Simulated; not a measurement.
Computed results, one entry a study.

## Core levels around V_B-O_N in BN (F-43m)

The cell holds 63 atoms: 31 B, 31 N and 1 O. Its edges and angles: a = 7.249 Å, b = 7.249 Å, c = 7.249 Å, α = 90.0°, β = 90.0°, γ = 90.0°. It derives from BN (space group F-43m). Nearest the centre at fractional (0.438, 0.438, 0.438): O8 at 0.94 Å, B34 at 1.99 Å, B12 at 2.00 Å, B19 at 2.00 Å, N46 at 2.10 Å, N53 at 2.10 Å, N31 at 2.11 Å, B44 at 2.65 Å.

```yaml
method: plane-wave PAW DFT, PBE; core-level binding energies by total-energy differences with a full core hole, atom by atom
program: unnamed code
settings: cutoff 420 eV, 1×1×1 k-mesh, smearing width 0.01 eV, host energy dense -271.138 eV/atom, host miss at planned k 0.0406349 eV/atom, planned k 1x1x1 Gamma-centred, labelled N_a: 62, B_b: 0, O_c: 7, B_d: 33, N_e: 45, B_f: 43, N_g: 36, PAW set soft 2, cell from the host's, relaxed in a run of its own
cost: 1 run, 39 s in all on 4 threads of Intel Xeon 6975P-C (Granite Rapids), shared host (the runs of this entry)
notes: In doubt: the core-hole state may not be the lowest, which bears on core levels. The run is spin-polarised, with a total moment of 2.00 μB a cell (absolute 2.22). One k-point samples the zone, so gaps and level spacings can miss the band edges. Limits: sampling at the zone centre alone can move energies of charged and open-shell states by tenths of an eV or more in cells of this size; the images are only 7.2 Å apart; PBE makes the gap too small and tends to spread out bound carriers.
shift_of_n_1s_on_n46_2p1_a_from_the_centre: -1.77 eV
shift_of_b_1s_on_b34_2p0_a_from_the_centre: +0.63 eV
shift_of_b_1s_on_b44_2p6_a_from_the_centre: -0.32 eV
shift_of_n_1s_on_n37_2p7_a_from_the_centre: +0.10 eV
```

The largest shift is -1.77 eV, on N46: a lower binding energy, as for an atom that has gained charge or whose hole is screened by the defect's electrons. Total-energy differences hold the final-state screening. The far atom is only some ångströms off, so it stands for the bulk roughly; holes see their images.

[Logs are printed without paths, hosts, clocks, repeated set-up lines and the standing remarks that a program may print on its own settings, such as how far it seeks lower states.]

[Hosts, paths, dates, database ids (printed as entryN), source tags and the programs' standing remarks are cut or masked in the printed files.]
